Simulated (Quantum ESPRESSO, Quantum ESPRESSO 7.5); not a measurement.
# 1T-VSe2, 1 layer: parallel layout and speed

Aim: which layout of ranks, pools and threads brings 1T-VSe2, 1 layer to self-consistency fastest, and whether the result stays the same.

Calculated with Quantum ESPRESSO 7.5; plane-wave DFT, PBE, SSSP efficiency pseudopotentials.

## Step 1: Set-up

The cell holds 3 atoms: 2 Se and 1 V. Its edges and angles: a = 3.330 Å, b = 3.330 Å, c = 20.492 Å, α = 90.0°, β = 90.0°, γ = 120.0°. It derives from VSe2. Vacuum lies along c.

## Step 2: SCF with pw.x: 4 ranks, 4 pools, 1 thread a rank

The first run is the reference of the series.

Input file c0.in:

```
&control
  prefix = 'c0'
  outdir = './out'
  pseudo_dir = './pseudo'
  calculation = 'scf'
  tprnfor = .true.
/
&system
  ibrav = 0
  nat = 3
  ntyp = 2
  ecutwfc = 45
  ecutrho = 360
  occupations = 'smearing'
  smearing = 'fd'
  degauss = 0.004
  assume_isolated = 'esm'
  esm_bc = 'bc1'
  nspin = 2
  starting_magnetization(2) = 0.17
/
&electrons
  conv_thr = 1e-07
  mixing_beta = 0.4
  electron_maxstep = 120
  mixing_mode = 'local-TF'
/
ATOMIC_SPECIES
  Se  78.9710  Se_pbe_v1.uspp.F.UPF
  V   50.9415  v_pbe_v1.4.uspp.F.UPF
CELL_PARAMETERS angstrom
  3.33000000000000 0.00000000000000 0.00000000000000
  -1.66500000000000 2.88386459460218 0.00000000000000
  0.00000000000000 0.00000000000000 20.49176688798093
ATOMIC_POSITIONS crystal
  Se  0.666666666667 0.333333333333 -0.085199263369
  V   0.000000000000 0.000000000000 0.000000000000
  Se  0.333333333333 0.666666666667 0.085199263369
K_POINTS automatic
  12 12 1 0 0 0
```

The run is started by

```bash
$ OMP_NUM_THREADS=1 mpirun -n 4 pw.x -nk 4 -in c0.in > c0.out
```

Output:

```text
Program PWSCF v.7.5 starts
[citation notice left out]

     Parallel version (MPI & OpenMP), running on       4 processor cores
     Number of MPI processes:                 4
     Threads/MPI process:                     1

     MPI processes distributed on     1 nodes
[...]
Current dimensions of program PWSCF are:
     Max number of different atomic species (ntypx) = 10
     Max number of k-points (npk) =  40000
     Max angular momentum in pseudopotentials (lmaxx) =  4
     Message from routine setup:
     using ibrav=0 with symmetry is DISCOURAGED, use correct ibrav instead

     K-points division:     npool     =       4
     Subspace diagonalization in iterative solution of the eigenvalue problem:
     a serial algorithm will be used

     G-vector sticks info
     --------------------
     sticks:   dense  smooth     PW     G-vecs:    dense   smooth      PW
     Sum         967     499    151               152843    54363    9073

     Using Slab Decomposition

     bravais-lattice index     =            0
     lattice parameter (alat)  =       6.2928  a.u.
     unit-cell volume          =    1327.9909 (a.u.)^3
     number of atoms/cell      =            3
     number of atomic types    =            2
     number of electrons       =        25.00
     number of Kohn-Sham states=           17
     kinetic-energy cutoff     =      45.0000  Ry
     charge density cutoff     =     360.0000  Ry
     scf convergence threshold =      1.0E-07
     mixing beta               =       0.4000
     number of iterations used =            8  local-TF  mixing
     Exchange-correlation=  SLA  PW   PBX  PBC
                           (   1   4   3   4   0   0   0)

     Effective Screening Medium Method
     =================================
     Boundary Conditions: Vacuum-Slab-Vacuum
     total charge in unit cell        =   0.0000
     grid points for fit at edges     =        4

     celldm(1)=   6.292788  celldm(2)=   0.000000  celldm(3)=   0.000000
     celldm(4)=   0.000000  celldm(5)=   0.000000  celldm(6)=   0.000000

     crystal axes: (cart. coord. in units of alat)
               a(1) = (   1.000000   0.000000   0.000000 )
               a(2) = (  -0.500000   0.866025   0.000000 )
               a(3) = (   0.000000   0.000000   6.153684 )

     reciprocal axes: (cart. coord. in units 2 pi/alat)
               b(1) = (  1.000000  0.577350 -0.000000 )
               b(2) = (  0.000000  1.154701  0.000000 )
               b(3) = (  0.000000 -0.000000  0.162504 )

     PseudoPot. # 1 for Se read from file:
     ./pseudo/Se_pbe_v1.uspp.F.UPF
     Pseudo is Ultrasoft + core correction, Zval =  6.0
     Generated by new atomic code, or converted to UPF format
     Using radial grid of  877 points,  6 beta functions with:
                l(1) =   0
                l(2) =   0
                l(3) =   1
                l(4) =   1
                l(5) =   2
                l(6) =   2
     Q(r) pseudized with  8 coefficients,  rinner =    1.300   1.300   1.300
                                                       1.300   1.300

     PseudoPot. # 2 for V  read from file:
     ./pseudo/v_pbe_v1.4.uspp.F.UPF
     Pseudo is Ultrasoft + core correction, Zval = 13.0
     Generated by new atomic code, or converted to UPF format
     Using radial grid of  853 points,  6 beta functions with:
                l(1) =   0
                l(2) =   0
                l(3) =   1
                l(4) =   1
                l(5) =   2
                l(6) =   2
     Q(r) pseudized with  8 coefficients,  rinner =    1.100   1.100   1.100
                                                       1.100   1.100

     atomic species   valence    mass     pseudopotential
     Se                6.00    78.97100     Se( 1.00)
     V                13.00    50.94150     V ( 1.00)

     Starting magnetic structure
     atomic species   magnetization
     Se              0.000
     V               0.170

     12 Sym. Ops., with inversion, found

   Cartesian axes

     site n.     atom                  positions (alat units)
         1        Se     tau(   1) = (   0.5000000   0.2886751  -0.5242893  )
         2        V      tau(   2) = (   0.0000000   0.0000000   0.0000000  )
         3        Se     tau(   3) = (  -0.0000000   0.5773503   0.5242893  )

     number of k points=    19  Fermi-Dirac smearing, width (Ry)=  0.0040
                       cart. coord. in units 2pi/alat
        k(    1) = (   0.0000000   0.0000000   0.0000000), wk =   0.0069444
        k(    2) = (   0.0000000   0.0962250   0.0000000), wk =   0.0416667
        k(    3) = (   0.0000000   0.1924501   0.0000000), wk =   0.0416667
        k(    4) = (   0.0000000   0.2886751   0.0000000), wk =   0.0416667
        k(    5) = (   0.0000000   0.3849002   0.0000000), wk =   0.0416667
        k(    6) = (   0.0000000   0.4811252   0.0000000), wk =   0.0416667
        k(    7) = (   0.0000000  -0.5773503   0.0000000), wk =   0.0208333
        k(    8) = (   0.0833333   0.1443376   0.0000000), wk =   0.0416667
        k(    9) = (   0.0833333   0.2405626   0.0000000), wk =   0.0833333
        k(   10) = (   0.0833333   0.3367877   0.0000000), wk =   0.0833333
[...]
k(   19) = (   0.3333333   0.5773503   0.0000000), wk =   0.0138889

     Dense  grid:   152843 G-vectors     FFT dimensions: (  40,  40, 240)

     Smooth grid:    54363 G-vectors     FFT dimensions: (  27,  27, 180)

     Estimated max dynamical RAM per process >     296.76 MB

     Estimated total dynamical RAM >     963.15 MB
     Generating pointlists ...
     new r_m :   0.3217 (alat units)  2.0244 (a.u.) for type    1
     new r_m :   0.3217 (alat units)  2.0244 (a.u.) for type    2

     Initial potential from superposition of free atoms

     starting charge      24.9986, renormalised to      25.0000

     negative rho (up, down):  5.796E-04 4.074E-04
     Starting wfcs are   18 randomized atomic wfcs

     total cpu time spent up to now is        2.1 secs

     per-process dynamical memory:   120.6 Mb

     Self-consistent Calculation

     iteration #  1     ecut=    45.00 Ry     beta= 0.40
     Davidson diagonalization with overlap
     ethr =  1.00E-02,  avg # of iterations =  1.8

     Threshold (ethr) on eigenvalues was too large:
     Diagonalizing with lowered threshold

     Davidson diagonalization with overlap
     ethr =  1.77E-04,  avg # of iterations =  8.2

     negative rho (up, down):  3.322E-04 4.569E-04

     total cpu time spent up to now is       10.0 secs

[...]
iteration #  8     ecut=    45.00 Ry     beta= 0.40
[...]
negative rho (up, down):  2.224E-04 6.324E-04

[...]
total energy              =    -232.41416242 Ry
     estimated scf accuracy    <       0.00717564 Ry

     total magnetization       =     0.78 Bohr mag/cell
     absolute magnetization    =     1.18 Bohr mag/cell

     iteration #  9     ecut=    45.00 Ry     beta= 0.40
[...]
negative rho (up, down):  2.354E-04 6.212E-04

[...]
total energy              =    -232.41132302 Ry
     estimated scf accuracy    <       0.00777622 Ry

     total magnetization       =     0.78 Bohr mag/cell
     absolute magnetization    =     1.19 Bohr mag/cell

     iteration # 10     ecut=    45.00 Ry     beta= 0.40
[...]
negative rho (up, down):  8.695E-04 1.240E-03

[...]
total energy              =    -232.41259081 Ry
     estimated scf accuracy    <       0.00088943 Ry

     total magnetization       =     0.75 Bohr mag/cell
     absolute magnetization    =     1.12 Bohr mag/cell

     iteration # 11     ecut=    45.00 Ry     beta= 0.40
[...]
negative rho (up, down):  5.744E-04 9.313E-04

[...]
total energy              =    -232.41119387 Ry
     estimated scf accuracy    <       0.00986333 Ry

     total magnetization       =     0.73 Bohr mag/cell
     absolute magnetization    =     1.06 Bohr mag/cell

     iteration # 12     ecut=    45.00 Ry     beta= 0.40
[...]
negative rho (up, down):  1.255E-03 1.636E-03

[...]
total energy              =    -232.41245271 Ry
     estimated scf accuracy    <       0.00044732 Ry

     total magnetization       =     0.76 Bohr mag/cell
     absolute magnetization    =     1.14 Bohr mag/cell

     iteration # 13     ecut=    45.00 Ry     beta= 0.40
[...]
negative rho (up, down):  9.642E-04 1.327E-03

[...]
total energy              =    -232.41249731 Ry
     estimated scf accuracy    <       0.00005795 Ry

     total magnetization       =     0.75 Bohr mag/cell
     absolute magnetization    =     1.10 Bohr mag/cell

     iteration # 14     ecut=    45.00 Ry     beta= 0.40
[...]
negative rho (up, down):  6.091E-04 9.420E-04

[...]
total energy              =    -232.41242208 Ry
     estimated scf accuracy    <       0.00001990 Ry

     total magnetization       =     0.74 Bohr mag/cell
     absolute magnetization    =     1.07 Bohr mag/cell

     iteration # 15     ecut=    45.00 Ry     beta= 0.40
[...]
negative rho (up, down):  4.945E-04 8.222E-04

[...]
total energy              =    -232.41238871 Ry
     estimated scf accuracy    <       0.00000790 Ry

     total magnetization       =     0.74 Bohr mag/cell
     absolute magnetization    =     1.07 Bohr mag/cell

     iteration # 16     ecut=    45.00 Ry     beta= 0.40
[...]
negative rho (up, down):  4.502E-04 7.761E-04

[...]
total energy              =    -232.41236711 Ry
     estimated scf accuracy    <       0.00000226 Ry

     total magnetization       =     0.74 Bohr mag/cell
     absolute magnetization    =     1.07 Bohr mag/cell

     iteration # 17     ecut=    45.00 Ry     beta= 0.40
[...]
negative rho (up, down):  4.463E-04 7.715E-04

[...]
total energy              =    -232.41236419 Ry
     estimated scf accuracy    <       0.00000888 Ry

     total magnetization       =     0.74 Bohr mag/cell
     absolute magnetization    =     1.07 Bohr mag/cell

     iteration # 18     ecut=    45.00 Ry     beta= 0.40
[...]
negative rho (up, down):  4.394E-04 7.625E-04

[...]
total energy              =    -232.41235644 Ry
     estimated scf accuracy    <       0.00000204 Ry

     total magnetization       =     0.74 Bohr mag/cell
     absolute magnetization    =     1.07 Bohr mag/cell

     iteration # 19     ecut=    45.00 Ry     beta= 0.40
[...]
negative rho (up, down):  4.481E-04 7.717E-04

[...]
total energy              =    -232.41235638 Ry
     estimated scf accuracy    <       0.00000026 Ry

     total magnetization       =     0.74 Bohr mag/cell
     absolute magnetization    =     1.07 Bohr mag/cell

     iteration # 20     ecut=    45.00 Ry     beta= 0.40
[...]
negative rho (up, down):  4.422E-04 7.657E-04

     Magnetic moment per site  (integrated on atomic sphere of radius R)
     atom   1 (R=0.322)  charge=  3.9276  magn= -0.0615
     atom   2 (R=0.322)  charge= 11.0512  magn=  0.7770
     atom   3 (R=0.322)  charge=  3.9276  magn= -0.0615

[...]
End of self-consistent calculation

 ------ SPIN UP ------------

          k = 0.0000 0.0000 0.0000 (  6827 PWs)   bands (ev):

   -70.0816 -43.8957 -43.8957 -43.8454 -18.9857 -18.3871 -10.0917  -7.3477
    -6.6513  -6.6513  -5.5246  -5.2579  -5.2579  -3.8219  -3.8219  -2.1398
    -2.1398

          k = 0.0000 0.0962 0.0000 (  6783 PWs)   bands (ev):

   -70.0811 -43.9009 -43.8970 -43.8445 -18.8981 -18.3221  -9.9831  -7.5215
    -6.6264  -6.5960  -5.6300  -5.3939  -5.3769  -4.1561  -3.8064  -2.5932
    -2.2236

          k = 0.0000 0.1925 0.0000 (  6799 PWs)   bands (ev):

   -70.0798 -43.9151 -43.9004 -43.8419 -18.6451 -18.1357  -9.6717  -7.9075
    -6.7280  -6.5920  -6.3945  -5.6047  -5.4981  -4.4507  -3.8513  -3.2500
    -2.3808

          k = 0.0000 0.2887 0.0000 (  6756 PWs)   bands (ev):

   -70.0779 -43.9345 -43.9051 -43.8384 -18.2592 -17.8568  -9.2207  -8.4178
    -7.8581  -6.7834  -6.6591  -5.7124  -5.6910  -4.4792  -4.0258  -3.3343
    -2.4825

          k = 0.0000 0.3849 0.0000 (  6762 PWs)   bands (ev):

   -70.0761 -43.9537 -43.9097 -43.8348 -17.8092 -17.5408  -9.3109  -8.9344
    -8.5025  -7.1403  -6.8363  -5.8991  -5.6510  -4.3372  -4.2399  -2.9768
    -2.5238

          k = 0.0000 0.4811 0.0000 (  6770 PWs)   bands (ev):

   -70.0747 -43.9678 -43.9132 -43.8323 -17.4218 -17.2748 -10.1252  -9.4241
    -8.1834  -7.2914  -6.9933  -6.0308  -5.5600  -4.3873  -4.1640  -2.5672
    -2.5400

[...]
the Fermi energy is    -4.9152 ev

!    total energy              =    -232.41235277 Ry
     estimated scf accuracy    <       0.00000010 Ry
     smearing contrib. (-TS)   =      -0.00112023 Ry
     internal energy E=F+TS    =    -232.41123254 Ry

     The total energy is F=E-TS. E is the sum of the following terms:
     one-electron contribution =     579.83912981 Ry
     hartree contribution      =    -293.23749815 Ry
     xc contribution           =     -78.87221806 Ry
     ewald contribution        =    -440.14064615 Ry

     total magnetization       =     0.74 Bohr mag/cell
     absolute magnetization    =     1.07 Bohr mag/cell

     convergence has been achieved in  20 iterations

     negative rho (up, down):  4.422E-04 7.657E-04

     Forces acting on atoms (cartesian axes, Ry/au):

     atom    1 type  1   force =     0.00000000    0.00000000    0.06395815
     atom    2 type  2   force =    -0.00000000    0.00000000    0.00000000
     atom    3 type  1   force =     0.00000000    0.00000000   -0.06395815

     Total force =     0.090450     Total SCF correction =     0.000854

[...]
=------------------------------------------------------------------------------=
   JOB DONE.
=------------------------------------------------------------------------------=
[...]
```

The job ended after 89 s (4 MPI ranks of Arm Neoverse V1, shared host; peak memory 1.1 GiB).

Read from the output:

| Quantity | Value |
| --- | --- |
| free energy | -3162.1311 eV |
| energy at zero smearing | -3162.1235 eV |
| Fermi energy | -4.915 eV |
| magnetization | 0.74 μB |
| absolute magnetization | 1.07 μB |
| site moments | -0.0615, 0.777, -0.0615 μB |
| vacuum line at the lower end of the cell, over the Fermi level | 4.915 eV |
| vacuum line at the upper end of the cell, over the Fermi level | 4.915 eV |

Electrostatic potential energy of an electron; zero at the Fermi level. The potential energy, planar mean by z:

| z (Å) | potential energy, planar mean (eV) |
| --- | --- |
| -10.0 | 4.92 |
| -9.5 | 4.92 |
| -9.0 | 4.92 |
| -8.5 | 4.92 |
| -8.0 | 4.92 |
| -7.5 | 4.92 |
| -7.0 | 4.92 |
| -6.5 | 4.92 |
| -6.0 | 4.91 |
| -5.5 | 4.91 |
| -5.0 | 4.91 |
| -4.5 | 4.90 |
| -4.0 | 4.86 |
| -3.5 | 4.65 |
| -3.0 | 3.70 |
| -2.5 | -0.605 |
| -2.0 | -12.7 |
| -1.5 | -13.3 |
| -1.0 | -3.40 |
| -0.5 | -7.01 |
| 0.0 | -14.0 |
| 0.5 | -7.01 |
| 1.0 | -3.40 |
| 1.5 | -13.3 |
| 2.0 | -12.7 |
| 2.5 | -0.605 |
| 3.0 | 3.70 |
| 3.5 | 4.65 |
| 4.0 | 4.86 |
| 4.5 | 4.90 |
| 5.0 | 4.91 |
| 5.5 | 4.91 |
| 6.0 | 4.91 |
| 6.5 | 4.92 |
| 7.0 | 4.92 |
| 7.5 | 4.92 |
| 8.0 | 4.92 |
| 8.5 | 4.92 |
| 9.0 | 4.92 |
| 9.5 | 4.92 |
| 10.0 | 4.92 |

The program's own clock; routines nest. Time by routine:

| routine | wall time (s) | calls |
| --- | --- | --- |
| PWSCF | 88.86 | 1 |
| electrons | 85.85 | 1 |
| c_bands | 50.85 | 21 |
| cegterg | 44.72 | 210 |
| h_psi | 36.97 | 1211 |
| fftw | 35.26 | 27602 |
| vloc_psi | 32.73 | 1211 |
| sum_band | 15.57 | 21 |
| v_of_rho | 7.1 | 21 |
| mix_rho | 6.7 | 21 |
| newd | 5.77 | 21 |
| ffts | 4.12 | 2125 |
| fft | 3.27 | 540 |
| calbec | 2.72 | 1461 |

The vacuum levels are read from the outermost 0.7 Å of the cell on either side.

The run needed 20 iterations to bring the estimated error under 1e-07 Ry; the largest force on any atom, held or free, is 1.64 eV/Å, so this geometry is far from relaxed and its levels are not those of the real material. The cell keeps a moment of 0.7 μB.

Inside the slab this potential holds the local part of the pseudopotentials, which can be repulsive at the nuclei; only its value in the vacuum has a meaning of its own.

(Continued in part 2 of 4.)

[Logs are printed without paths, hosts, clocks, repeated set-up lines and the standing remarks that a program may print on its own settings, such as how far it seeks lower states.]

[Hosts, paths, dates, database ids (printed as entryN), source tags and the programs' standing remarks are cut or masked in the printed files.]

[Maps of the electrostatic potential energy from the unnamed code leave out the sawtooth potential of an applied field or a dipole correction, so their vacuum need not be flat; planar profiles and work functions include it.]
